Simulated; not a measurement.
Computed results, one entry a study.

```cif
data_ktase3
_symmetry_space_group_name_H-M 'Pm-3m'
_symmetry_Int_Tables_number 221
_cell_length_a 4.9989
_cell_length_b 4.9989
_cell_length_c 4.9989
_cell_angle_alpha 90.000
_cell_angle_beta 90.000
_cell_angle_gamma 90.000
_cell_volume 124.92
loop_
_atom_site_label
_atom_site_type_symbol
_atom_site_symmetry_multiplicity
_atom_site_Wyckoff_symbol
_atom_site_fract_x
_atom_site_fract_y
_atom_site_fract_z
_atom_site_occupancy
K1 K 1 a 0.00000 0.00000 0.00000 1
Ta1 Ta 1 b 0.50000 0.50000 0.50000 1
Se1 Se 3 c 0.50000 0.50000 0.00000 1
_calc_subject 'KTaSe3 (model cell, started as cubic perovskite with Ta in the octahedra): relaxing the cell for a phonon run'
_calc_method 'DFT LDA, scalar-relativistic, plane waves, PAW; PAW set soft_1'
_calc_program 'unnamed code'
_calc_settings_of_one_run 'cutoff 420 eV, 8×8×8 k-mesh, Methfessel-Paxton occupations, smearing width 0.2 eV, PAW set soft 1'
_calc_cost '3 runs, 32 s in all on 4 threads of Arm Neoverse V1, shared host (the runs of this entry)'
_calc_notes 'The structure was built from a prototype and need not be the compound’s stable phase. Spin-orbit coupling is left out, which can matter for the heavy elements here. The PAW files were made for PBE and serve the other functionals too. The starting cell was built on a prototype and not taken from a measurement, so the phase need not exist.'
_calc_space_group_after_relaxation_within_0p01_a 'Pm-3m'
_calc_lattice_constant_a '4.999 Å'
_calc_lattice_constant_b '4.999 Å'
_calc_lattice_constant_c '4.999 Å'
_calc_volume_per_atom '25.0 Å³'
```

[Logs are printed without paths, hosts, clocks, repeated set-up lines and the standing remarks that a program may print on its own settings, such as how far it seeks lower states.]

[Hosts, paths, dates, database ids (printed as entryN), source tags and the programs' standing remarks are cut or masked in the printed files.]
